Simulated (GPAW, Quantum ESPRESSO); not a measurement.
# Core-hole calculation of the B K edge in MgB2 (P6/mmm), part 3 of 5

Do two independent programs agree on the B K edge of MgB2 (P6/mmm)? The same cell and functional are run with XSpectra and with GPAW.

Quantum ESPRESSO 7.5 and GPAW 26.7.0; core-hole supercells, plane-wave PAW PBE.

So far. Step 2 (The field without a hole (Quantum ESPRESSO)): The mesh shows no gap, so the system is treated as a metal and the core electron is put at the Fermi level (neutral cell). Step 3 (Spectrum without a core hole, B atom 2 (Quantum …): Main maxima below 24 eV (height): 0.4 eV (0.42), 8.6 eV (1.06), 10.8 eV (1.25), 13.2 eV (1.46), 16.7 eV (2.04), 17.8 eV (1.88) and 22.2 eV (1.15). A K edge sees empty p states on the absorber.

### Step 8. Spectrum with XCH, B atom 2 (Quantum ESPRESSO)

Level of this step: X-ray absorption near-edge structure, plane-wave PAW PBE, one-electron final states by a Lanczos continued fraction (Quantum ESPRESSO).

The Lanczos recursion gives the spectrum without computing empty bands; each polarisation needs a run of its own on the full k mesh. xe0 is set between filled and empty states, and states below it are cut, here at the Fermi level, which holds the excited electron. The file of filecore holds the core orbital, taken from the hole-free data set.

Input file xspectra.in:

```
&input_xspectra
   calculation='xanes_dipole', edge='K'
   prefix='x', outdir='tmp', xiabs=2, xe0=8.9825
   xonly_plot=.false., x_save_file='xanes.sav'
   xniter=3000, xcheck_conv=20, xerror=0.005
   xcoordcrys=.false., xepsilon(1)=1, xepsilon(2)=0, xepsilon(3)=0
/
&plot
   xnepoint=413, xemin=-10, xemax=45, terminator=.true., cut_occ_states=.true.
   xgamma=0.4
/
&pseudos
   filecore='../B.wfc'
/
&cut_occ
   cut_desmooth=0.1, cut_stepl=0.05, cut_stepu=0.05, cut_ierror=1e-5
/
5 5 5 0 0 0
```

xspectra_1.in, as its differences from xspectra.in of step 8:

```diff
@@ -5,3 +5,3 @@
    xniter=3000, xcheck_conv=20, xerror=0.005
-   xcoordcrys=.false., xepsilon(1)=1, xepsilon(2)=0, xepsilon(3)=0
+   xcoordcrys=.false., xepsilon(1)=0, xepsilon(2)=0, xepsilon(3)=1
 /
```

The run is started by

```
$ OMP_NUM_THREADS=1 mpirun --oversubscribe --bind-to none -np 4 xspectra.x -nk 4 -in xspectra.in > xspectra.out
```

Numbers of over 12 decimals in the logs are rounded to 6 here.

Log:

```text
     [... banner and references ...]
Reading input_file

     calculation: xanes_dipole

     xepsilon  [cartesian coordinates]:   1.000000   0.000000   0.000000

     xonly_plot: FALSE
        => complete calculation: Lanczos + spectrum plot

     filecore (core-wavefunction file): ../B.wfc

     main plot parameters:
        cut_occ_states: TRUE
        gamma_mode:  constant
        -> using xgamma [eV]:  0.40
        xemin [eV]: -10.00
        xemax [eV]:  45.00
        xnepoint:  413
        xe0 [eV]:   8.982500 (energy zero read in input file)

     WARNING: variable ef_r is obsolete

                      Reading SCF save directory: x.save

     tmp/x.save/

     Exchange-correlation= PBE
                           (   1   4   3   4   0   0   0)

     G-vector sticks info

     negative rho (up, down):  5.982E-03 0.000E+00

                           Getting the Fermi energy

     From SCF save directory:
        ehomo [eV]:    9.3302 (highest occupied level)
        elumo [eV]:    9.3507 (lowest occupied level)
        ef    [eV]:    9.3302

     -> ef (in eV) will be written in x_save_file

                           Energy zero of the spectrum

     -> ef will NOT be used as energy zero of the spectrum
       (because xe0 read in input file)

     G-vector sticks info

     bravais-lattice index     =            0
     lattice parameter (alat)  =      12.0947  a.u.
     unit-cell volume          =    1763.5701 (a.u.)^3
     number of atoms/cell      =           27
     number of atomic types    =            3
     number of electrons       =       145.00
     number of Kohn-Sham states=           90
     kinetic-energy cutoff     =      58.0000  Ry
     charge density cutoff     =     430.0000  Ry
     Exchange-correlation= PBE
                           (   1   4   3   4   0   0   0)

     celldm(1)=  12.094720  celldm(2)=   0.000000  celldm(3)=   0.000000
     celldm(4)=   0.000000  celldm(5)=   0.000000  celldm(6)=   0.000000

     crystal axes: (cart. coord. in units of alat)
               a(1) = (  -0.723019   0.417435  -0.550447 )
               a(2) = (  -0.723019  -0.417435   0.550447 )
               a(3) = (   0.000000   0.834870   0.550447 )

     reciprocal axes: (cart. coord. in units 2 pi/alat)
               b(1) = ( -0.691545  0.399264 -0.605568 )
               b(2) = ( -0.691545 -0.399264  0.605568 )
               b(3) = (  0.000000  0.798528  0.605568 )

     PseudoPot. #1 for Mg:     Pseudo is Projector augmented-wave + core cor, Zval = 10.0

     ../pp/B.pbe-n-kjpaw-1sch.UPF
     Pseudo is Projector augmented-wave + core cor, Zval =  4.0
     Shape of augmentation charge: PSQ
     Using radial grid of 1059 points,  4 beta functions with:
                l(1) =   0
                l(2) =   0
                l(3) =   1
                l(4) =   1
     Q(r) pseudized with 0 coefficients

     ../pp/B.pbe-n-kjpaw.UPF
     Pseudo is Projector augmented-wave + core cor, Zval =  3.0
     Shape of augmentation charge: PSQ
     Using radial grid of 1059 points,  4 beta functions with:
                l(1) =   0
                l(2) =   0
                l(3) =   1
                l(4) =   1
     Q(r) pseudized with 0 coefficients

     atomic species   valence    mass     pseudopotential
     Mg               10.00     1.00000     Mg( 1.00)
     B0                4.00     1.00000     B ( 1.00)
     B                 3.00     1.00000     B ( 1.00)

      6 Sym. Ops. (no inversion) found

   Cartesian axes

     site n.     atom                  positions (alat units)
         1        Mg     tau(   1) = (   0.0000000   0.0000000   0.0000000  )
         2        Mg     tau(   2) = (  -0.4820124   0.0000000   0.0000000  )
         3        Mg     tau(   3) = (  -0.2410062   0.4174350  -0.0000000  )
         4        Mg     tau(   4) = (  -0.9640248  -0.0000000   0.0000000  )
         5        Mg     tau(   5) = (  -0.4820124  -0.0000000   0.5504472  )
         6        Mg     tau(   6) = (  -0.7230186   0.4174350  -0.0000000  )
[...]
25        B      tau(  25) = (  -0.9640248   0.2782900  -0.2752236  )
        26        B      tau(  26) = (  -0.4820124   0.2782900  -0.2752236  )
        27        B      tau(  27) = (  -0.7230186  -0.1391450   0.2752236  )

     number of k points=   125  Marzari-Vanderbilt smearing, width (Ry)=  0.0150

     Number of k-points >= 100: set verbosity='high' to print them.

     Dense  grid:   265453 G-vectors     FFT dimensions: (  81,  81,  81)

     Smooth grid:   105351 G-vectors     FFT dimensions: (  60,  60,  60)

     The potential is recalculated from file :
     tmp/x.save/charge-density

     negative rho (up, down):  5.982E-03 0.000E+00
     Starting wfcs are  117 atomic wfcs
     Checking if some PAW data can be deallocated...

               Reading core wavefunction file for the absorbing atom

     ../B.wfc successfully read

                              Attributing the PAW radii
                     for the absorbing atom [units: Bohr radius]

        PAW proj 1: r_paw(l= 0)= 1.80  (1.5*r_cut)
        PAW proj 2: r_paw(l= 0)= 1.80  (1.5*r_cut)
        PAW proj 3: r_paw(l= 1)= 2.10  (1.5*r_cut)
        PAW proj 4: r_paw(l= 1)= 2.10  (1.5*r_cut)

        NB: The calculation will not necessary use all these r_paw values.
            - For a edge in the electric-dipole approximation,
              only the r_paw(l=1) values are used.
            - For a K edge in the electric-quadrupole approximation,
              only the r_paw(l=2) values are used.

            - For a L2 or L3 edge in the electric-quadrupole approximation,

              all projectors (s, p and d) are used.

                          Starting XANES calculation
                     in the electric dipole approximation

     Method of calculation based on the Lanczos recursion algorithm
        - STEP 1: Construction of a kpoint-dependent Lanczos basis,
          in which the Hamiltonian is tridiagonal (each 'iter'
          corresponds to the calculation of one more Lanczos vector)
        - STEP 2: Calculation of the cross-section as a continued fraction
          averaged over the k-points.

     ... Begin STEP 1 ...

        Radial transition matrix element(s) used in the calculation of the
        initial vector of the Lanczos basis (|tilde{phi}_abs> normalized)
        | For PAW proj. (l=1) #1: radial matrix element =   0.293845546
        | For PAW proj. (l=1) #2: radial matrix element =   0.367512525

NB: the    32 k-point are not all listed below because npool=  4
        |-------------------------------------------------------------
        ! k-point #     1:  ( 0.0000,  0.0000,  0.0000),  0.0160,   1
        |-------------------------------------------------------------
 okvan= T
        |   Norm of the initial Lanczos vector: 0.20708120E+00
        |   Estimated error at iter     20:   1.00585645
        |   Estimated error at iter     40:   1.46520093
        |   Estimated error at iter     60:   1.34858523
        |   Estimated error at iter     80:   1.14095655
        |   Estimated error at iter    100:   0.77075077
[...]
!   => CONVERGED at iter    580 with error=  0.00245467
        |-------------------------------------------------------------
        ! k-point #     2:  ( 0.0000,  0.1597,  0.1211),  0.0160,   1
        |-------------------------------------------------------------
 okvan= T
        |   Norm of the initial Lanczos vector: 0.20708264E+00
[...]
!   => CONVERGED at iter    860 with error=  0.00424794
        |-------------------------------------------------------------
     [... 29 further k-points ...]
        ! k-point #    32:  (-0.2766,  0.1597,  0.1211),  0.0160,   1
        |-------------------------------------------------------------
 okvan= T
        |   Norm of the initial Lanczos vector: 0.20708408E+00
[...]
|   Estimated error at iter   1020:   0.00686119
        |   Estimated error at iter   1040:   0.00796541
        |   Estimated error at iter   1060:   0.00652549
        !   => CONVERGED at iter   1080 with error=  0.00443679

     Results of STEP 1 successfully written in x_save_file
     x_save_file name:
     ->  xanes.sav
     x_save_file version:  2

     ... End STEP 1 ...

     ... Begin STEP 2 ...

     The spectrum is calculated using the following parameters:
        xe0 [eV]:    8.9825
        the occupied states are elimintate from the spectrum
        xemin [eV]: -10.00
        xemax [eV]:  45.00
        xnepoint:  413
        constant broadening parameter [eV]:    0.400
        Core level energy [eV]:  -188.0
         (from electron binding energy of neutral atoms in X-ray data booklet)

     Cross-section successfully written in xanes.dat

     ... End STEP 2 ...

                                END JOB XSpectra
```

Run time: 20 min. Hardware: 4 MPI ranks of Arm Neoverse V1, shared host; peak memory 0.23 GiB.

The B K spectrum, B atom 2, excited-electron core hole (neutral cell) (energy from the energy zero of the input (xe0, at the border of filled and empty states); intensity scaled to a mean of 1 over the first 20 eV; the points at xe0, where the cut of filled states can leave a spike, are interpolated; polarised curves are means over the symmetry-equivalent atoms):

| E (eV) | isotropic | ε ⊥ c | ε ∥ c |
| --- | --- | --- | --- |
| -2.0 | 0.04 | 0.03 | 0.06 |
| -1.4 | 0.05 | 0.04 | 0.09 |
| -0.8 | 0.09 | 0.05 | 0.16 |
| -0.2 | 0.22 | 0.12 | 0.40 |
| 0.4 | 0.37 | 0.20 | 0.70 |
| 1.0 | 0.35 | 0.11 | 0.83 |
| 1.6 | 0.44 | 0.10 | 1.12 |
| 2.2 | 0.42 | 0.12 | 1.02 |
| 2.8 | 0.51 | 0.16 | 1.21 |
| 3.4 | 0.54 | 0.24 | 1.15 |
| 4.0 | 0.61 | 0.37 | 1.10 |
| 4.6 | 0.75 | 0.57 | 1.11 |
| 5.2 | 1.05 | 1.04 | 1.07 |
| 5.8 | 1.43 | 1.55 | 1.19 |
| 6.4 | 1.51 | 1.66 | 1.19 |
| 7.0 | 1.48 | 1.58 | 1.29 |
| 7.6 | 1.45 | 1.48 | 1.41 |
| 8.2 | 1.27 | 1.29 | 1.21 |
| 8.8 | 1.29 | 1.34 | 1.19 |
| 9.4 | 1.30 | 1.36 | 1.18 |
| 10.0 | 1.27 | 1.35 | 1.10 |
| 10.6 | 1.33 | 1.42 | 1.16 |
| 11.2 | 1.29 | 1.37 | 1.14 |
| 11.8 | 1.33 | 1.41 | 1.16 |
| 12.4 | 1.38 | 1.51 | 1.12 |
| 13.0 | 1.47 | 1.79 | 0.85 |
| 13.6 | 1.35 | 1.71 | 0.62 |
| 14.2 | 1.24 | 1.63 | 0.47 |
| 14.8 | 1.18 | 1.52 | 0.51 |
| 15.4 | 1.24 | 1.45 | 0.81 |
| 16.0 | 1.27 | 1.44 | 0.92 |
| 16.6 | 1.02 | 1.22 | 0.62 |
| 17.2 | 0.86 | 1.04 | 0.50 |
| 17.8 | 0.73 | 0.85 | 0.48 |
| 18.4 | 0.58 | 0.58 | 0.57 |
| 19.0 | 0.48 | 0.44 | 0.55 |
| 19.6 | 0.46 | 0.31 | 0.76 |
| 20.2 | 0.60 | 0.39 | 1.03 |
| 20.8 | 0.68 | 0.42 | 1.18 |
| 21.4 | 0.69 | 0.44 | 1.20 |
| 22.0 | 0.71 | 0.51 | 1.10 |
| 22.6 | 0.67 | 0.55 | 0.91 |
| 23.2 | 0.51 | 0.43 | 0.69 |
| 23.8 | 0.46 | 0.41 | 0.56 |
| 24.4 | 0.42 | 0.42 | 0.41 |
| 25.0 | 0.35 | 0.39 | 0.26 |
| 25.6 | 0.30 | 0.34 | 0.21 |
| 26.2 | 0.31 | 0.35 | 0.24 |
| 26.8 | 0.32 | 0.36 | 0.24 |
| 27.4 | 0.35 | 0.39 | 0.28 |
| 28.0 | 0.42 | 0.46 | 0.33 |
| 28.6 | 0.51 | 0.56 | 0.40 |
| 29.2 | 0.56 | 0.61 | 0.47 |
| 29.8 | 0.65 | 0.77 | 0.43 |
| 30.4 | 0.60 | 0.71 | 0.39 |
| 31.0 | 0.43 | 0.45 | 0.39 |
| 31.6 | 0.42 | 0.41 | 0.44 |

Main maxima below 24 eV (height): 6.2 eV (1.53), 7.2 eV (1.50), 9.1 eV (1.33), 10.4 eV (1.36), 13.1 eV (1.49) and 15.8 eV (1.30). 

The total-energy difference is 192.03 eV. One term is added: -5.59 eV, since the hole is spin-paired here and a spin-polarised one costs that much less in the free atom (computed apart). The photon energy is then 186.44 eV. The functional leaves an error of a few eV in such absolute values.

### Step 9. Another broadening

The final state's lifetime shortens with energy, so measured features broaden above the edge; the saved Lanczos coefficients are redrawn with a width that grows.

Input file xspectra_plot.in:

```
&input_xspectra
   calculation='xanes_dipole', edge='K'
   prefix='x', outdir='tmp', xiabs=2, xe0=8.9825
   xonly_plot=.true., x_save_file='xanes.sav'
   xniter=3000, xcheck_conv=20, xerror=0.005
   xcoordcrys=.false., xepsilon(1)=1, xepsilon(2)=0, xepsilon(3)=0
/
&plot
   xnepoint=413, xemin=-10, xemax=45, terminator=.true., cut_occ_states=.true.
   gamma_mode='variable', gamma_energy(1)=4, gamma_energy(2)=25, gamma_value(1)=0.3, gamma_value(2)=2.5
/
&pseudos
   filecore='../B.wfc'
/
&cut_occ
   cut_desmooth=0.1, cut_stepl=0.05, cut_stepu=0.05, cut_ierror=1e-5
/
5 5 5 0 0 0
```

The run is started by

```
$ OMP_NUM_THREADS=1 xspectra.x -in xspectra_plot.in > xspectra_plot.out
```

Log:

```text
     [... banner and references ...]
Reading input_file
     -------------------------------------------------------------------------

     calculation: xanes_dipole

     xonly_plot: TRUE
        => only the spectrum plot

     main plot parameters:
        cut_occ_states: TRUE
        gamma_mode:  variable
        -> first, constant up to point ( 4.00, 0.30) [eV]
        -> then, linear up to point (25.00, 2.50) [eV]
        -> finally, constant up to xemax
        xemin [eV]: -10.00
        xemax [eV]:  45.00
        xnepoint:  413
[...]
xemin [eV]: -10.00
        xemax [eV]:  45.00
        xnepoint:  413
        energy-dependent broadening parameter:
         -> first, constant up to point ( 4.00, 0.30) [eV]
         -> then, linear up to point (25.00, 2.50) [eV]
         -> finally, constant up to xemax
        Core level energy [eV]:  -188.0
         (from electron binding energy of neutral atoms in X-ray data booklet)

     Cross-section successfully written in xanes.dat

     -------------------------------------------------------------------------
                                END JOB XSpectra
     -------------------------------------------------------------------------
[key lines of the parts left out:]
Fermi level [eV]:   9.3302
```

Run time: 6.5 s. Hardware: 1 MPI rank; peak memory 0.05 GiB.

With a Lorentzian half width 0.3 eV up to 4 eV, rising linearly to 2.5 eV at 25 eV, the maxima are 0.3 eV (0.40), 1.6 eV (0.48) and 6.2 eV (1.50).

### Step 10. The field without a hole (GPAW)

The second program starts from its own ground state, on the same cell and functional.

Input file scf.py:

```python
import numpy as np
from ase import Atoms
from ase.parallel import parprint, paropen
from gpaw import GPAW, PW, FermiDirac, Mixer, MixerDif, setup_paths
from gpaw.test import gen
setup_paths.insert(0, '.')
gen('B', name='nch1s', xcname='PBE', corehole=(1, 0, 0), write_xml=True)
from gpaw.mpi import world
world.barrier()

atoms = Atoms('MgB2',
    cell=[[3.085, 0, 0],
     [-1.5425, 2.67168837, 0],
     [0, 0, 3.523]],
    scaled_positions=[[0, 0, 0],
     [0.66666667, 0.33333333, 0.5],
     [0.33333333, 0.66666667, 0.5]],
    pbc=True)
atoms.calc = calc = GPAW(legacy_gpaw=True, mode=PW(500, force_complex_dtype=True), xc='PBE', setups={1: 'nch1s'},
    kpts={'size': (9, 9, 7), 'gamma': True}, occupations=FermiDirac(0.05),
    charge=0, mixer=Mixer(0.1, 5, 50), maxiter=150,
    convergence={'density': 0.0001, 'eigenstates': 1e-6}, txt='scf.txt')
energy = atoms.get_potential_energy() + calc.get_reference_energy()
ef = calc.get_fermi_level()
out = dict(energy=energy, fermi=ef, forces=atoms.get_forces().tolist())
parprint(f'all-electron energy {energy:.4f} eV, Fermi level {ef:.4f} eV')
ev = np.array([[calc.get_eigenvalues(k, s) for k in range(len(calc.get_ibz_k_points()))] for s in range(calc.get_number_of_spins())])
out['homo'], out['lumo'], out['counts'] = ev[ev < ef].max(), ev[ev > ef].min(), sorted(set((ev < ef).sum((0, 2)).tolist()))
out['filled'] = (ev[:, 0] < ef).sum(1).tolist()
import json
with paropen('out.json', 'w') as f:
    json.dump(out, f)
```

The run is started by

```
$ OMP_NUM_THREADS=1 mpirun -n 4 gpaw python scf.py
```

Log:

```text
Input parameters:
  convergence: {density: 0.0001,
                eigenstates: 1e-06}
  kpts: {gamma: True,
         size: (9, 9, 7)}
  maxiter: 150
  mixer: {backend: pulay,
          beta: 0.1,
          method: separate,
          nmaxold: 5,
          weight: 50}
  mode: {ecut: 500.0,
         force_complex_dtype: True,
         name: pw}
  occupations: {fixmagmom: False,
                name: fermi-dirac,
[...]
--------------------------------
2s(2) :    -0.347030     1.005232
*s    :     0.652970
2p(1) :    -0.132526     0.982729
*p    :     0.867474
*d    :     0.000000
--------------------------------

Diagonalizing with gridspacing h=0.050

state   all-electron     PAW
-------------------------------
2s:      -0.347030    -0.347449
2p:      -0.132526    -0.132867
*d:                    0.040435
*f:                    0.071313
-------------------------------
all-electron energy -6804.0229 eV, Fermi level 7.2333 eV
[key lines of the parts left out:]
Converged after 11 iterations.
Dipole moment: (-0.000005, 0.000003, -0.000000) |e|*Ang
Free energy:    -15.401249
Fermi level: 7.23334
```

The mesh shows no gap, so the system is treated as a metal and the core electron is put at the Fermi level (neutral cell).

(Continued in part 4 of 5.)

[Banner, clock and machine lines of the logs are left out without a mark of their own.]

[Logs are printed without paths, hosts, clocks, repeated set-up lines and the standing remarks that a program may print on its own settings, such as how far it seeks lower states.]

[Hosts, paths, dates, database ids (printed as entryN), source tags and the programs' standing remarks are cut or masked in the printed files.]

[Lists of maxima count a maximum above −3 eV only where it reaches 4 % of the highest in the window and stands out from its surroundings by 2 % of it (1.5 % where it reaches 55 %); shoulders and weaker maxima are passed over, and of the rest the first, up to two pre-edge ones and the few strongest are named.]
